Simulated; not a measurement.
## Te2As (built on the sites of a database entry of BiO2): from the cell to its phonons

How does Te2As (built on the sites of a database entry of BiO2) vibrate, and is this structure a minimum?

Program: an electronic-structure code. Level of theory: DFT LDA, scalar-relativistic, plane waves, PAW. Results are calculated unless marked as measured.

The structure was built from a prototype and need not be the compound's stable phase.

## 1. Set-up

The structure is cubic, space group Fm-3m (No. 225). Conventional cell: a = 6.464 Å, b = 6.464 Å, c = 6.464 Å, α = 90.00°, β = 90.00°, γ = 90.00°. Nearest to As lie 8 Te at 2.80 Å. Nearest to Te lie 4 As at 2.80 Å. Farther neighbours and most contacts between anions are not listed.

## 2. Coarse relaxation

The start is far from rest, so a relaxation with loose tolerances brings it close first.

The input, input.yaml:

```yaml
crystal:
  lattice:
    - [0.0, 3.23219, 3.23219]
    - [3.23219, 0.0, 3.23219]
    - [3.23219, 3.23219, 0.0]
  atoms:
    - { symbol: As, position: [0.0, 0.0, 0.0] }
    - { symbol: Te, position: [0.75, 0.75, 0.75] }
    - { symbol: Te, position: [0.25, 0.25, 0.25] }
kpoints:
  mp_grid: { grid: [6, 6, 6] }
hamiltonian:
  xc: lda
scf:
  occupations: { method: gaussian, width: 0.1 }
output:
  forces: true
  stress: true
  eigenvalues: true
relax:
  adjacent_minimum: "off"
  f_tol: 0.05
  max_steps: 80
  cell: { stress_tol: 0.5 }
```

Run with:

```sh
> dft run input.yaml --threads 8 --pin off --max-ram 14336MiB --backend cpu --events-out ev --progress --plain --runs-dir out
```

Numbers of over 12 decimals in the logs are rounded to 6 here.

Output:

```text
The last accepted step is kept in <dir> (removed where the run ends without a failure and the disk answers)
Engine: dft, aarch64-unknown-linux-gnu
Pseudopotentials: kind: paw
Pseudopotential: As, paw, valence charge 15, recommended cutoff 420 eV (normal), As.paw
Pseudopotential: Te, paw, valence charge 16, recommended cutoff 420 eV (normal), Te.paw
Functional definition: SPW92
  exchange = slater_x
[...]
F+E_penalty+E_count = -18427.09513490 eV   max|allowed force component| = 3.739e-17 eV/Å   (the final SCF, on the basis selected at the relaxed cell)
  cell:  # Å, volume = 82.9231 Å³
    - [0, 3.461108, 3.461108]
    - [3.461108, 0, 3.461108]
    - [3.461108, 3.461108, 0]
  atoms:
    - { symbol: As, position: [0, 0, 0] }
    - { symbol: Te, position: [0.750000, 0.750000, 0.750000] }
    - { symbol: Te, position: [0.250000, 0.250000, 0.250000] }
[key lines of the parts left out:]
SCF converged after 5 iterations
Free energy (F): -18427.095135 eV
Fermi energy:    10.047216 eV
P = ⅓ Tr σ = 0.1145 GPa (1.145 kbar)
```

Elapsed: 2 s, on 8 threads of Arm Neoverse V1, shared host; peak memory 0.34 GiB.

Step by step:

```csv
step,energy less that of the first step (eV),largest force component (eV/Å),pressure (GPa),volume (Å³)
1,0.0000,0.0000,19.27,67.53
2,-0.7181,0.0000,4.51,77.90
3,-0.7814,0.0000,1.03,81.72
4,-0.7852,0.0000,0.10,82.92
5*,-0.7895,0.0000,0.11,82.92
```

Relaxation steps marked * repeat the geometry before them on a plane-wave basis chosen anew for their cell, so energy and pressure can jump there.

The run keeps the 48 symmetry operations that it works with, so distortions that break them were not tested.

```
conventional cell, symmetrised  before  after   change
                         a (Å)   6.464  6.922   +7.1 %
                         b (Å)   6.464  6.922   +7.1 %
                         c (Å)   6.464  6.922   +7.1 %
              volume (Å³/atom)   22.51  27.64  +22.8 %
```

The relaxed structure:

```xyz
3
Lattice="0.0000 3.4611 3.4611 3.4611 0.0000 3.4611 3.4611 3.4611 0.0000" Properties=species:S:1:pos:R:3 pbc="T T T"
As    0.0000    0.0000    0.0000
Te    5.1917    5.1917    5.1917
Te    1.7306    1.7306    1.7306
```

This step gave:

* pressure: 0.1145 GPa
* volume per atom: 27.64 Å³
* gap on the k-mesh: 0 eV

In this step the volume went from 22.51 to 27.64 Å³/atom.

## 3. Bringing the structure to rest

The cell and atoms are relaxed, since residual forces and stress would shift the frequencies.

input.yaml, the sections that differ from step 2:

```yaml
crystal:
  lattice:
    - [0.0, 3.4611082947, 3.4611082947]
    - [3.4611082947, 0.0, 3.4611082947]
    - [3.4611082947, 3.4611082947, 0.0]
  atoms:
    - { symbol: As, position: [0.0, 0.0, 0.0] }
    - { symbol: Te, position: [0.75, 0.75, 0.75] }
    - { symbol: Te, position: [0.25, 0.25, 0.25] }
kpoints:
  mp_grid: { grid: [10, 10, 10] }
relax:
  adjacent_minimum: "off"
  f_tol: 0.005
  max_steps: 80
  cell: { stress_tol: 0.05 }
# hamiltonian, scf, output: as in step 2
```

Output:

```text
[...]
Crystal: 3 atoms, lattice volume = 82.923 Å³
Basis set: ecut = 420 eV, 1639 PW (Γ)
Bands: 29, of which v1, the nominal top of the filled ones, is band 24 counted from 1 (23 counted from 0)
Symmetry: 48 space group operations
[...]
k-points: 47 of 1000
[...]
--- Relaxed structure (3 steps of the walk, 3 accepted, 1 SCFs on fresh bases) ---
[...]
cell:  # Å, volume = 83.4362 Å³
    - [0, 3.468233, 3.468233]
    - [3.468233, 0, 3.468233]
    - [3.468233, 3.468233, 0]
  atoms:
    - { symbol: As, position: [0, 0, 0] }
    - { symbol: Te, position: [0.750000, 0.750000, 0.750000] }
    - { symbol: Te, position: [0.25, 0.25, 0.25] }
[key lines of the parts left out:]
SCF converged after 6 iterations
Free energy (F): -18427.051827 eV
Fermi energy:    10.087818 eV
P = ⅓ Tr σ = -0.0021 GPa (-0.021 kbar)
```

Wall time 4.2 s (8 threads); peak memory 0.45 GiB.

Relaxation path:

| step | energy less that of the first step (eV) | largest force component (eV/Å) | pressure (GPa) | volume (Å³) |
| --- | --- | --- | --- | --- |
| 1 | 0.0000 | 0.0000 | 0.36 | 82.92 |
| 2 | -0.0002 | 0.0000 | -0.20 | 83.72 |
| 3 | -0.0005 | 0.0000 | 0.00 | 83.44 |
| 4* | -0.0006 | 0.0000 | 0.00 | 83.44 |

Relaxation steps marked * repeat the geometry before them on a plane-wave basis chosen anew for their cell, so energy and pressure can jump there.

The run keeps the 48 symmetry operations that it works with, so distortions that break them were not tested.

| conventional cell, symmetrised | before | after | change |
| --- | --- | --- | --- |
| a (Å) | 6.922 | 6.936 | +0.2 % |
| b (Å) | 6.922 | 6.936 | +0.2 % |
| c (Å) | 6.922 | 6.936 | +0.2 % |
| volume (Å³/atom) | 27.64 | 27.81 | +0.6 % |

Final coordinates:

```cif
data_structure
_symmetry_space_group_name_H-M 'P 1'
_symmetry_Int_Tables_number 1
_cell_length_a 4.9048
_cell_length_b 4.9048
_cell_length_c 4.9048
_cell_angle_alpha 60.000
_cell_angle_beta 60.000
_cell_angle_gamma 60.000
_cell_volume 83.44
loop_
_atom_site_label
_atom_site_type_symbol
_atom_site_fract_x
_atom_site_fract_y
_atom_site_fract_z
_atom_site_occupancy
As1 As 0.00000 0.00000 0.00000 1
Te2 Te 0.75000 0.75000 0.75000 1
Te3 Te 0.25000 0.25000 0.25000 1
```

Numbers from this step:

```yaml
pressure: -0.002084 GPa
volume_per_atom: 27.81 Å³
```

In this step the volume went from 27.64 to 27.81 Å³/atom.

## 4. Relaxing to small forces for the phonons

Phonons need a cell at rest on their own settings, so the relaxation is repeated with tight tolerances on forces and stress on the k mesh and occupations of the first response run.

input.yaml, the sections that differ from step 3:

```yaml
crystal:
  lattice:
    - [0.0, 3.4682328996, 3.4682328996]
    - [3.4682328996, 0.0, 3.4682328996]
    - [3.4682328996, 3.4682328996, 0.0]
  atoms:
    - { symbol: As, position: [0.0, 0.0, 0.0] }
    - { symbol: Te, position: [0.75, 0.75, 0.75] }
    - { symbol: Te, position: [0.25, 0.25, 0.25] }
scf:
  occupations: { method: methfessel_paxton, width: 0.15 }
relax:
  adjacent_minimum: "off"
  f_tol: 0.001
  max_steps: 60
  cell: { stress_tol: 0.01 }
# kpoints, hamiltonian, output: as in step 3
```

Output:

```text
[...]
Crystal: 3 atoms, lattice volume = 83.436 Å³
Basis set: ecut = 420 eV, 1639 PW (Γ)
Bands: 29, of which v1, the nominal top of the filled ones, is band 24 counted from 1 (23 counted from 0)
Symmetry: 48 space group operations
[...]
k-points: 47 of 1000
[...]
--- Relaxed structure (1 steps of the walk, 1 accepted, 1 SCFs on fresh bases) ---
[...]
cell:  # Å, volume = 83.4362 Å³
    - [0.0, 3.4682328996, 3.4682328996]
    - [3.4682328996, 0.0, 3.4682328996]
    - [3.4682328996, 3.4682328996, 0.0]
  atoms:
    - { symbol: As, position: [0.0, 0.0, 0.0] }
    - { symbol: Te, position: [0.750000, 0.750000, 0.750000] }
    - { symbol: Te, position: [0.25, 0.25, 0.25] }
[key lines of the parts left out:]
SCF converged after 6 iterations
Free energy (F): -18427.046858 eV
Fermi energy:    10.090676 eV
P = ⅓ Tr σ = -0.0097 GPa (-0.097 kbar)
```

The job ended after 2.2 s (8 threads; peak memory 0.43 GiB; 15 s of CPU time).

Little changed from the start: no atom moved by 0.005 Å and no cell edge by 0.1 %.

This step gave:

```
pressure : -0.009696 GPa
```

The forces vanish by symmetry and the pressure is -0.010 GPa, within the tolerances set. The cell now holds 27.81 Å³/atom.

## 5. Linear response at the zone centre

The zone centre comes first: it holds the modes that light can see, as far as symmetry allows. No field response is asked, since the mesh shows no gap.

Edit input.yaml of step 4 so:

```diff
@@ -16,9 +16,4 @@
 output:
-  forces: true
-  stress: true
   eigenvalues: true
-relax:
-  adjacent_minimum: "off"
-  f_tol: 0.001
-  max_steps: 60
-  cell: { stress_tol: 0.01 }
+phonons:
+  method: dfpt
```

Output:

```text
zone centre: on kpoints.mp_grid the ground state, and the responses unless they are solved on pairs of k-points, stand on 102 of the mesh's 1000 k-points, reduced under 8 symmetry operations, with k and −k counted as one. Each operation leaves every solved displacement unchanged or reverses it
[...]
Crystal: 3 atoms, lattice volume = 83.436 Å³
Basis set: ecut = 420 eV, 1639 PW (Γ), exchange–correlation on 72×72×72 points (8 copies of the dense FFT grid, shifted against one another)
Bands: 29, of which v1, the nominal top of the filled ones, is band 24 counted from 1 (23 counted from 0)
Symmetry: 48 space group operations
k-points: 102 of 1000 (irreducible under 8 space group operations, time reversal used)
[...]
SCF iter   1: F=—  HF=-18427.063834 eV  |F-HF|=—  |Δ(HF+E_count)|=         —  Δρ=6.42e-3  dr2=5.29e-2  ethr=1.77e-3  ⟨swp⟩=6.6  Hψ=12808  notcnv=0
[...]
SCF iter   9: F=-18427.046859 eV  HF=-18427.046859 eV  |F-HF|=0.00e0  |Δ(HF+E_count)|=    0.00e0  S|Δr|=    0.00e0  Δρ=2.09e-8  dr2=2.73e-13  ethr=1.00e-12  ⟨swp⟩=9.3  Hψ=13807  notcnv=0
SCF 1 converged in 9 iterations: F = -18427.046859 eV  dr2 = 2.73e-13
[...]
DFPT response loops at Γ: preconditioner auto → Kerker (q_TF=auto, 2.479 Å⁻¹) (partly filled bands, converged f_vac=0.054); β = 1.00, the filter's whole step (`scf.mixing.beta` (0.50) is not read by the response loops under this deck's `scf.mixing.preconditioner`; to damp them name `kerker` or `kerker_dos`, under which they read `scf.mixing.beta`, and type it under 1.00, their step now; both keys bind the ground state too); Broyden in place of MSR1
SCF converged after 9 iterations
[...]
Free energy (F): -18427.046859 eV
[...]
Internal energy: -18427.042062 eV  (E = F + TS)
E sigma→0 (E₀):  -18427.045659 eV
Entropy (-TS):   -0.004797 eV (-1.599 meV/atom)
Fermi energy:    10.090676 eV
[...]
--- Band table (eV; the first three rows and the last of 102) ---
  k-point 0: bands = [... 20 lower, 6.5760, 6.9472, 6.9472, 6.9472, 11.0469, 11.0469, 11.0469, 14.3117, ... 1 higher]
  k-point 1: bands = [... 20 lower, 6.3321, 7.1930, 7.1930, 7.8311, 10.9414, 10.9626, 10.9626, 14.6932, ... 1 higher]
  k-point 2: bands = [... 20 lower, 6.0765, 7.4542, 7.4542, 8.9371, 10.9034, 10.9272, 10.9272, 15.6255, ... 1 higher]
  k-point 101: bands = [... 20 lower, 7.2361, 7.3652, 10.6870, 10.8355, 11.2878, 11.8783, 12.0797, 15.8743, ... 1 higher]
--- Phonons (Γ-DFPT): 2 representative perturbations + reference, on 102 of 1000 k-points (Σ response iterations 6) ---
  k mesh reduced under 8 symmetry operations, with k and −k counted as one. Each operation leaves every solved displacement unchanged or reverses it
  ASR residual: 4.449e-5 → 0.000e0 eV/Å²; symmetrization residual: 7.891e-7 eV/Å²
  ASR residual per site (eV/Å²): 4.45e-5 1.56e-5 1.56e-5
  Γ frequencies (cm⁻¹): 0.00 0.00 0.00 50.11 50.11 50.11 84.47 84.47 84.47
  non-analytic LO–TO correction: not included (Born effective charges unavailable; polar crystals: no LO–TO splitting at Γ)
```

It took 11 s on 8 threads; peak memory 1 GiB; 81 s of CPU time.

Reading the cycles: dr2 is the Hartree energy of the density residual (eV), the measure of convergence; HF is the Harris–Foulkes estimate of the energy, which meets the free energy F at convergence.

This step gave:

- sum-rule residual before enforcement: 4.45e-5 eV/Å²
- point group: m-3m
- highest optical mode at the zone centre (no LO-TO term): 84.47 cm⁻¹
- lowest optical zone-centre mode: 50.11 cm⁻¹

Patterns of degenerate modes are one choice out of their space. Modes at Γ, with each element's share of the kinetic energy:

```csv
mode,frequency (cm⁻¹),symmetry,As %,Te %
1,0.0,acoustic,23,77
2,0.0,acoustic,23,77
3,0.0,acoustic,23,77
4,50.1,T1u,77,23
5,50.1,T1u,77,23
6,50.1,T1u,77,23
7,84.5,T2g,0,100
8,84.5,T2g,0,100
9,84.5,T2g,0,100
```

Displacements in mode 4 (50.1 cm⁻¹), the largest set to 1:
```
As1  0.00  0.00  1.00
Te2  0.00  0.00 -0.29
Te3  0.00  0.00 -0.29
```

Displacements in mode 8 (84.5 cm⁻¹), the largest set to 1:
```
As1  0.00  0.00  0.00
Te2  0.00 -0.58 -1.00
Te3  0.00  0.58  1.00
```

Before it was imposed, the acoustic sum rule was missed by 4.4e-5 eV/Å². Small misses are needed for a sound result but don't prove that mesh and cutoff are converged. The lowest optical mode is real, 50.1 cm⁻¹.

(Part 1 of 2 ends here.)

[Logs are printed without paths, hosts, clocks, repeated set-up lines and the standing remarks that a program may print on its own settings, such as how far it seeks lower states.]

[Hosts, paths, dates, database ids (printed as entryN), source tags and the programs' standing remarks are cut or masked in the printed files.]
